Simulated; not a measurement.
# Changing one interface of Pb/SnS2/Pb, part 3 of 7

The clean Pb/SnS2/Pb junction against two with a changed interface. Both electrodes are Pb fcc(111); the barrier is SnS2 1T layers (two layers in the relaxed core). In the first transport cell, after relaxation, the nearest pair of electrode and barrier is Pb–S at 3.54 Å, at a slant, too long for a bond, at the lower face and Pb–S at 3.54 Å, at a slant, too long for a bond, at the upper one. A gap without bonds adds to the barrier. Added layers are forced onto the same net, whatever their own spacing. All share a net of side 3.68 Å, which strains the lower electrode by +3.5 % and the barrier by +0.0 %, against typed lattice constants near PBE's. The first steps treat the bulk electrodes alone.

PBE+D3(BJ) DFT, plane waves, PAW files (the session's first sound run).

So far. Step 3 (Relaxation, 14 atoms): The largest force component on a free atom ends at 0.015 eV/Å. At one or more of this run's solves the program warned of density in the dipole ramp over its bound, where dipole, forces and levels can be off.

## 4. The open system: T(E), inserted clean, atomic planes in the barrier 6

This step: PBE DFT, plane waves, PAW files; ballistic transmission by layer matching between semi-infinite leads.

System of this step: Pb/SnS2/Pb. The cell holds 22 atoms: 16 Pb, 4 S and 2 Sn. Its edges and angles: a = 3.680 Å, b = 3.680 Å, c = 67.283 Å, α = 90.0°, β = 90.0°, γ = 120.0°. Regions: left electrode, 8 atoms (8 Pb); barrier, 6 atoms (4 S and 2 Sn); right electrode, 8 atoms (8 Pb). Vacuum lies along c.

The relaxed core is set between ideal electrode layers (this cell holds 6 atomic planes between the electrodes; where that differs from the relaxed slab, whole periods were copied in or cut out without a new relaxation), which the solver continues as semi-infinite leads. A wide energy window on a coarse mesh (12×12) shows where the Fermi level lies against the barrier's bands; the projected density of states shows how far the metals' states reach in.

Contents of input.yaml:

```yaml
crystal:
  lattice:
    - [3.68, 0.0, 0.0]
    - [-1.84, 3.1869734859, 0.0]
    - [0.0, 0.0, 67.2825944271]
  atoms:
    - { symbol: Pb, position: [0.66666667, 0.33333333, 0.1040387943] }
    - { symbol: Pb, position: [0.0, 0.0, 0.1448475145] }
    - { symbol: Pb, position: [0.33333333, 0.66666667, 0.1856562348] }
    - { symbol: Pb, position: [0.66666667, 0.33333333, 0.2264649551] }
    - { symbol: Pb, position: [0.0, 0.0, 0.2672736753] }
    - { symbol: Pb, position: [0.33333333, 0.66666667, 0.3080823956] }
    - { symbol: Pb, position: [0.66666667, 0.33333333, 0.3488911159] }
    - { symbol: Pb, position: [0.0, 0.0, 0.3915658183] }
    - { symbol: S, position: [0.33333333, 0.66666667, 0.4336884512] }
    - { symbol: Sn, position: [0.0, 0.0, 0.4566338445] }
    - { symbol: S, position: [0.66666667, 0.33333333, 0.478446707] }
    - { symbol: S, position: [0.33333333, 0.66666667, 0.5215532927] }
    - { symbol: Sn, position: [0.0, 0.0, 0.5433661544] }
    - { symbol: S, position: [0.66666667, 0.33333333, 0.5663115486] }
    - { symbol: Pb, position: [0.0, 0.0, 0.6084341818] }
    - { symbol: Pb, position: [0.33333333, 0.66666667, 0.6511088841] }
    - { symbol: Pb, position: [0.66666667, 0.33333333, 0.6919176044] }
    - { symbol: Pb, position: [0.0, 0.0, 0.7327263247] }
    - { symbol: Pb, position: [0.33333333, 0.66666667, 0.7735350449] }
    - { symbol: Pb, position: [0.66666667, 0.33333333, 0.8143437652] }
    - { symbol: Pb, position: [0.0, 0.0, 0.8551524855] }
    - { symbol: Pb, position: [0.33333333, 0.66666667, 0.8959612057] }
kpoints:
  mp_grid: { grid: [8, 8, 1] }
scf:
  occupations: { method: fermi_dirac, width: 0.1 }
  max_iter: 150
hamiltonian:
  xc: pbe
output:
  transmission:
    kmesh: [12, 12]
    e_range: [-4, 2]
    de: 0.1
    leads: [[3, 4], [18, 19]]
  dos: { projected: true, e_range: [-6, 5], de: 0.05 }
  write_potential: true
  write_density: true
  volumetric_format: npy
```

Launch:

```bash
dft run input.yaml --threads 4 --pin off --max-ram 12288MiB --backend cpu --events-out ev --progress --plain --runs-dir out
```

Numbers of over 12 decimals in the logs are rounded to 6 here.

The log of the run:

```text
[...]
Crystal: 22 atoms, lattice volume = 789.094 Å³
Basis set: ecut = 420 eV, 15417 PW (Γ)
Bands: 166, of which v1, the nominal top of the filled ones, is band 138 counted from 1 (137 counted from 0)
Symmetry: 12 space group operations
[...]
k-points: 10 of 64
[...]
SCF iter   1: F=—  HF=-206160.846533 eV  |F-HF|=—  |Δ(HF+E_count)|=         —  Δρ=1.73e-3  dr2=6.18e0  ethr=1.77e-3  ⟨swp⟩=8.1  Hψ=7663  notcnv=0  defer=5
[...]
SCF iter   7: F=-206160.814941 eV  HF=-206160.814941 eV  |F-HF|=6.85e-8  |Δ(HF+E_count)|=   2.07e-8  Δρ=1.43e-6  dr2=8.40e-8  ethr=3.62e-11  ⟨swp⟩=8.3  Hψ=6569  notcnv=0
SCF 1 converged in 7 iterations: F = -206160.814941 eV  dr2 = 8.40e-8
[...]
transmission: 115 of 1121 steps passed
transmission: 225 of 1121 steps passed
[...]
transmission: 1121 of 1121 steps passed
WARN: The output density's exchange-correlation potential varies sharply where the density is thin. Do not read a vacuum level from v_tot or v_xc, or from such a field of the output density. On a cell that repeats whose density bears no net charge and no dipole along the vacuum's axis use v_es (v_loc + v_h of the components); under efield.dipole_correction with no amplitude use v_es + v_field, which holds any externa [...]
SCF converged after 7 iterations
Free energy (F): -206160.814941 eV
[...]
Internal energy: -206160.448968 eV  (E = F + TS)
E sigma→0 (E₀):  -206160.631955 eV
Entropy (-TS):   -0.365973 eV (-16.635 meV/atom)
Fermi energy:    7.353905 eV
[...]
--- Band table (eV; the first three rows and the last of 10) ---
  k-point 0: bands = [... 134 lower, 9.5562, 9.5922, 10.5034, 10.6155, 11.0485, 11.0485, 11.1808, 11.1852, ... 24 higher]
  k-point 1: bands = [... 134 lower, 9.7093, 9.7096, 9.8963, 9.9126, 10.0176, 10.0180, 10.2045, 10.2676, ... 24 higher]
  k-point 2: bands = [... 134 lower, 7.6508, 7.6911, 7.9332, 8.0762, 8.1582, 8.2228, 8.4162, 8.4780, ... 24 higher]
  k-point 9: bands = [... 134 lower, 5.6375, 5.6387, 5.8335, 5.8543, 6.3541, 6.3557, 6.4729, 6.4754, ... 24 higher]
--- Transmission ---
  basis      : 109 plane waves across, 59 finite elements along
  points     : 19, standing for a mesh of 12 x 12
  energies   : 61 from -4.000000 to 2.000000 eV about the Fermi level, 0.100000 eV apart; the leads are filled to 0.000000 eV, and channels, transmission and decay are at 0.000000 eV
  crystal 0  : Pb1, at the sites [3, 4], period 2.7457 Å, over 19.22 Å; its Hamiltonian steps by up to 32.1 meV: too much for a lead, lay more layers or, if its atoms are ordered, name the step of that order
    offset         : up to 0.0000 Å between an atom of the period and one for which it stands
    channels       : 1.381944e0 a spin
    conductance    : none, the energies end too early or step too widely for 300 K: set another output.transmission.e_range or a lower de, or, where they end at an eighth of basis.ecutwfc, a higher one
    slowest decay  : 0.0925 /Å at (0.5000, 0.0000)
[...]
channels       : 1.381944e0 a spin
[...]
slowest decay  : 0.0940 /Å at (0.5000, 0.0000)
  junction   : crystal 0 to crystal 1, 15.91 to 49.97 Å
    transmission   : 1.429316e-1 a spin
[...]
```

Run time: 1.7 min. Hardware: 4 threads of Arm Neoverse V2, shared host; peak memory 3.6 GiB; 6.6 min of CPU time.

The column dr2 measures how far the density is from self-consistency, as an energy; F and HF (Harris–Foulkes) agree once it is small.

Numbers from this step:

```
free energy                                         : -206160.8149 eV
Fermi energy                                        : 7.354 eV
level to which the leads are filled                 : 0 eV from the Fermi level
transmission at the Fermi level (a spin, zone mean) : 0.1429
channels of the lower lead                          : 1.382
channels of the upper lead                          : 1.382
potential step in the lower lead                    : 32.1 meV
potential step in the upper lead                    : 32.1 meV
```

One spin. Table of transmission, zone mean by energy, zero at the Fermi level:

```
energy (eV)  transmission, zone mean
      -4.00                  0.00265
      -3.70                  0.00270
      -3.40                   0.0493
      -3.10                   0.0879
      -2.90                    0.231
      -2.80                    0.236
      -2.60                    0.173
      -2.40                    0.457
      -2.30                    0.371
      -2.00                    0.231
      -1.70                   0.0581
      -1.40                   0.0282
      -1.10                  0.00826
      -0.90                  0.00729
      -0.60                  0.00694
      -0.30                   0.0110
       0.00                    0.143
       0.30                    0.233
       0.40                    0.306
       0.60                    0.258
       0.70                    0.356
       0.90                    0.290
       1.10                    0.218
       1.40                   0.0369
       1.70                   0.0186
       2.00                   0.0152
```

One spin. Table of open channels, zone mean by energy, zero at the Fermi level:

```
energy (eV)  lower lead  upper lead
      -4.00      0.0208      0.0208
      -3.80       0.104       0.104
      -3.60       0.236       0.236
      -3.40       0.236       0.236
      -3.20       0.403       0.403
      -3.00       0.590       0.590
      -2.80       0.799       0.799
      -2.60        1.01        1.01
      -2.30        1.55        1.55
      -2.10        1.63        1.63
      -1.90        1.67        1.59
      -1.70        1.38        1.38
      -1.50       0.882       0.882
      -1.30        1.01       0.924
      -1.10        1.17        1.17
      -0.90        1.17        1.09
      -0.70        1.30        1.30
      -0.50        1.34        1.34
      -0.30        1.30        1.30
      -0.10        1.38        1.38
       0.00        1.38        1.38
       0.10        1.38        1.38
       0.30        1.34        1.34
       0.60        1.55        1.55
       0.80        1.67        1.67
       1.00        1.76        1.67
       1.20        1.63        1.63
       1.40        1.86        1.86
       1.60        1.94        1.94
       1.80        2.19        2.19
       2.00        2.03        2.03
```

Transmission over k1 and k2. At 0.0000 eV from the Fermi level; zeros and values more than six decades under the largest are shown at that floor.

log10 of the mean of each cell; the least values stand at a floor. Values, 12 rows by 12 columns:
```
 0.0  0.0 -2.0 -2.5 -2.5 -2.0  0.0  0.0 -1.9 -1.4 -1.4 -1.9
-3.4 -2.0 -0.7 -1.6 -2.4 -1.6 -0.7 -2.0 -3.4 -1.4 -1.5 -1.4
-3.7 -2.5 -1.6 -2.2 -3.6 -3.6 -2.2 -1.6 -2.5 -3.7 -1.4 -1.4
-3.4 -2.5 -2.4 -3.6 -2.5 -2.2 -2.5 -3.6 -2.4 -2.5 -3.4 -1.9
 0.0 -2.0 -1.6 -3.6 -2.2 -1.1 -1.1 -2.2 -3.6 -1.6 -2.0  0.0
-6.0  0.0 -0.7 -2.2 -2.5 -1.1 -0.4 -1.1 -2.5 -2.2 -0.7  0.0
 0.0  0.0 -2.0 -1.6 -3.6 -2.2 -1.1 -1.1 -2.2 -3.6 -1.6 -2.0
-3.4 -1.9 -3.4 -2.5 -2.4 -3.6 -2.5 -2.2 -2.5 -3.6 -2.4 -2.5
-3.7 -1.4 -1.4 -3.7 -2.5 -1.6 -2.2 -3.6 -3.6 -2.2 -1.6 -2.5
-3.4 -1.4 -1.5 -1.4 -3.4 -2.0 -0.7 -1.6 -2.4 -1.6 -0.7 -2.0
 0.0 -1.9 -1.4 -1.4 -1.9  0.0  0.0 -2.0 -2.5 -2.5 -2.0  0.0
-6.0  0.0 -3.4 -3.7 -3.4  0.0 -6.0  0.0 -3.4 -3.7 -3.4  0.0
```
Columns: k1 (b1) from -0.5 to 0.417; rows upwards: k2 (b2) from -0.5 to 0.417.

Open channels of the lower lead over k1 and k2. At 0.0000 eV from the Fermi level.

Ten even steps from '0' (0.00) to '9' (3.00):
```
333333339669
336666633696
336633663366
336333336339
336333333633
036633333663
333633333363
393363333363
366336633663
369633666663
396693333333
033333033333
```
Columns: k1 (b1) from -0.5 to 0.417; rows upwards: k2 (b2) from -0.5 to 0.417.

Projected DOS an atom over height of the atomic layer and energy from the Fermi level. Layers: Pb Pb Pb Pb Pb Pb Pb Pb S Sn S S Sn S Pb Pb Pb Pb Pb Pb Pb Pb; projections on atoms miss part of the total, and the computed bands can run out at the top of the range; a column is the mean of 2 neighbouring layers, the last of those left over.

Ten even steps from '_' (0.00 states/eV) to '@' (1.94 states/eV), each cell a mean:
```
______________________
..........__..........
::::::::::__::::::::::
--::----..__..----::--
==----==..__..==----==
==----==______==----==
==----==______==----==
--------......--------
--::::--::..::--::::--
--------......--------
::::::::______::::::::
::::::::______::::::::
--::::--______--::::--
==------::==::------==
--====--==@@==--====--
..::::::--++--::::::..
__....__::--::__....__
________--==--________
________======________
________::::::________
________::::::________
________::::::________
```
Columns: height of the atomic layer (Å) from 8.37 to 58.9 (not evenly spaced); rows upwards: energy from the Fermi level (eV) from -6 to 5.

At the Fermi level the transmission is 0.14, as a zone mean for one spin on this coarse mesh. At the Fermi level the layers of this cell's barrier hold from 0.14 to 0.15 states an eV and atom: none is empty there, through tails of the electrodes' states or through bands of its own. In the worse lead the potential repeats within 32 meV, which the program flags as too much for a lead, so G carries that doubt.

## 5. Conductance on a fine mesh, inserted clean, atomic planes in the barrier 6

The conductance needs T(E) within ten thermal energies of the Fermi level, on steps under 1.5 kT, and a finer mesh (24×24), since the current can rest on few wavevectors.

Changes to input.yaml since step 4:

```diff
@@ -37,9 +37,5 @@
   transmission:
-    kmesh: [12, 12]
-    e_range: [-4, 2]
-    de: 0.1
+    kmesh: [24, 24]
+    e_range: [-0.26, 0.27]
+    de: 0.0375
     leads: [[3, 4], [18, 19]]
-  dos: { projected: true, e_range: [-6, 5], de: 0.05 }
-  write_potential: true
-  write_density: true
-  volumetric_format: npy
```

The log of the run:

```text
[...]
Crystal: 22 atoms, lattice volume = 789.094 Å³
Basis set: ecut = 420 eV, 15417 PW (Γ)
Bands: 166, of which v1, the nominal top of the filled ones, is band 138 counted from 1 (137 counted from 0)
Symmetry: 12 space group operations
[...]
k-points: 10 of 64
[...]
SCF iter   1: F=—  HF=-206160.846533 eV  |F-HF|=—  |Δ(HF+E_count)|=         —  Δρ=1.73e-3  dr2=6.18e0  ethr=1.77e-3  ⟨swp⟩=8.1  Hψ=7663  notcnv=0  defer=5
[...]
SCF iter   7: F=-206160.814941 eV  HF=-206160.814941 eV  |F-HF|=6.85e-8  |Δ(HF+E_count)|=   2.07e-8  Δρ=1.43e-6  dr2=8.40e-8  ethr=3.62e-11  ⟨swp⟩=8.3  Hψ=6569  notcnv=0
SCF 1 converged in 7 iterations: F = -206160.814941 eV  dr2 = 8.40e-8
[...]
transmission: 308 of 3050 steps passed
transmission: 616 of 3050 steps passed
[...]
transmission: 3050 of 3050 steps passed
SCF converged after 7 iterations
Free energy (F): -206160.814941 eV
[...]
Internal energy: -206160.448968 eV  (E = F + TS)
E sigma→0 (E₀):  -206160.631955 eV
Entropy (-TS):   -0.365973 eV (-16.635 meV/atom)
Fermi energy:    7.353905 eV
[...]
--- Band table (eV; the first three rows and the last of 10) ---
  k-point 0: bands = [... 134 lower, 9.5562, 9.5922, 10.5034, 10.6155, 11.0485, 11.0485, 11.1808, 11.1852, ... 24 higher]
  k-point 1: bands = [... 134 lower, 9.7093, 9.7096, 9.8963, 9.9126, 10.0176, 10.0180, 10.2045, 10.2676, ... 24 higher]
  k-point 2: bands = [... 134 lower, 7.6508, 7.6911, 7.9332, 8.0762, 8.1582, 8.2228, 8.4162, 8.4780, ... 24 higher]
  k-point 9: bands = [... 134 lower, 5.6375, 5.6387, 5.8335, 5.8543, 6.3541, 6.3557, 6.4729, 6.4754, ... 24 higher]
--- Transmission ---
  basis      : 109 plane waves across, 50 finite elements along
  points     : 61, standing for a mesh of 24 x 24
  filling    : by the input's occupations and mesh, since the crystals that have channels conduct as metals do. If one of these is a semiconductor, that mesh has misplaced its level
[...]
filled         : 29.0 meV over the level at which it is neutral
    channels       : 1.366319e0 a spin
    conductance    : 9.0121e14 S/m² at 300 K; may be off by some 0.0 % by where its bands' edges are placed, 4.9 % from the k-mesh, 0.8 % from the distance to neutral
    slowest decay  : 0.0486 /Å at (0.4583, 0.0417)
[...]
filled         : 19.7 meV over the level at which it is neutral
    channels       : 1.366319e0 a spin
[...]
slowest decay  : 0.0519 /Å at (0.4583, 0.0417)
  junction   : crystal 0 to crystal 1, 15.91 to 49.97 Å
    transmission   : 1.085950e-1 a spin
    conductance    : 6.6505e13 S/m² at 300 K (8.7452e13 on every other point, 6.5092e13 on every other energy)
    error estimate : 2.1 % from the energy spacing and 0.0 % from band edges of the leads and from resonances (wavevectors taken as independent; lower de), 31.8 % from the k-mesh, 49.2 % from the steps of its leads' Hamiltonians or their offsets (lay more layers), 11.5 % from the distance to neutral
    resistance     : 1.3928e-2 Ω µm² beyond half of each lead's own
```

Wall time 2.1 min (4 threads); peak memory 3.3 GiB.

This step gave:

```
transmission at the Fermi level (a spin, zone mean) : 0.1086
channels of the lower lead                          : 1.366
channels of the upper lead                          : 1.366
ballistic conductance of the lower lead             : 9.01e14 S/m²
ballistic conductance of the upper lead             : 9.02e14 S/m²
junction conductance                                : 6.65e13 S/m²
error estimates by source, in the log's order       : 2.1, 0, 31.8, 49.2, 11.5 %
resistance-area product beyond the leads            : 0.01393 Ω um²
```

One spin. Table of transmission, zone mean by energy, zero at the Fermi level:

```
energy (eV)  transmission, zone mean
     -0.260                   0.0189
     -0.223                   0.0333
     -0.185                   0.0424
     -0.147                   0.0644
     -0.110                   0.0665
     -0.072                   0.0675
     -0.035                   0.0827
      0.003                    0.109
      0.040                    0.116
      0.077                    0.120
      0.115                    0.117
      0.152                    0.120
      0.190                    0.129
      0.228                    0.144
      0.265                    0.176
```

One spin. Open channels, zone mean against energy, zero at the Fermi level:

```
energy (eV)  lower lead  upper lead
     -0.260        1.40        1.38
     -0.223        1.45        1.45
     -0.185        1.47        1.47
     -0.147        1.43        1.43
     -0.110        1.43        1.41
     -0.072        1.39        1.39
     -0.035        1.37        1.39
      0.003        1.37        1.37
      0.040        1.34        1.34
      0.077        1.36        1.36
      0.115        1.40        1.38
      0.152        1.44        1.44
      0.190        1.44        1.44
      0.228        1.45        1.44
      0.265        1.43        1.43
```

Transmission over k1 and k2. At 0.0025 eV from the Fermi level; zeros and values more than six decades under the largest are shown at that floor.

log10 of the mean of each cell; the least values stand at a floor. Values, 12 rows by 16 columns:
```
-0.3 -0.1 -0.4 -2.4 -2.9 -2.9 -1.4 -0.2 -0.3 -0.3 -0.4 -1.9 -1.4 -1.5 -0.9 -0.5
-1.3 -0.5 -0.8 -1.0 -1.9 -2.3 -1.8 -1.0 -0.5 -0.6 -2.1 -2.0 -1.6 -1.5 -1.7 -1.8
-3.5 -2.5 -1.4 -1.3 -2.0 -3.1 -3.3 -2.0 -1.3 -1.4 -2.2 -3.1 -1.6 -1.4 -1.6 -1.4
-3.4 -2.8 -2.2 -2.6 -3.1 -2.7 -2.4 -2.4 -2.8 -2.9 -2.4 -2.4 -2.9 -2.2 -2.0 -2.0
-0.4 -1.4 -1.6 -2.2 -3.3 -2.3 -1.5 -1.2 -1.5 -2.1 -3.3 -2.5 -1.7 -2.0 -0.4 -0.3
-0.8 -0.1 -0.8 -1.1 -2.6 -2.5 -1.4 -0.7 -0.6 -1.0 -2.1 -2.9 -1.4 -0.8 -0.2 -0.5
-0.5 -0.2 -0.4 -1.2 -1.8 -3.0 -2.1 -1.3 -0.8 -0.9 -1.7 -2.5 -2.3 -1.4 -0.7 -0.3
-0.9 -0.5 -2.1 -2.6 -2.1 -2.4 -3.5 -2.6 -1.9 -1.8 -2.1 -2.6 -3.8 -2.4 -2.1 -2.8
-2.1 -1.6 -1.8 -1.7 -3.5 -2.5 -2.0 -1.9 -2.5 -3.1 -3.2 -3.1 -2.2 -1.8 -2.2 -3.1
-2.1 -1.4 -1.5 -1.5 -1.6 -2.5 -2.0 -1.1 -1.0 -1.6 -2.5 -2.4 -1.4 -0.9 -1.2 -2.5
-0.4 -0.9 -1.7 -1.4 -1.7 -2.0 -0.4 -0.1 -0.3 -0.7 -2.1 -2.4 -1.9 -1.2 -0.2 -0.2
-6.0 -0.3 -2.0 -1.9 -1.9 -2.4 -0.4 -0.8 -0.8 -0.3 -2.1 -3.5 -3.6 -3.5 -0.4 -0.5
```
Columns: k1 (b1) from -0.5 to 0.458; rows upwards: k2 (b2) from -0.5 to 0.458.

G = 6.7e13 S/m² (1/G = 0.0150 Ω µm²). The largest error estimate is 49 %, from the leads' potential steps. In the worse lead the potential repeats within 32 meV, which the program flags as too much for a lead, so G carries that doubt. By hand, Landauer's formula with T at one energy: G = (e²/h) ΣT / A = 3.874e-5 S × 0.217 / 11.73 Å² = 7.2e13 S/m², with T summed over both spins. The printed value averages T over the Fermi window and is 0.93 times this.

(Continued in part 4 of 7.)

[Logs are printed without paths, hosts, clocks, repeated set-up lines and the standing remarks that a program may print on its own settings, such as how far it seeks lower states.]

[Hosts, paths, dates, database ids (printed as entryN), source tags and the programs' standing remarks are cut or masked in the printed files.]
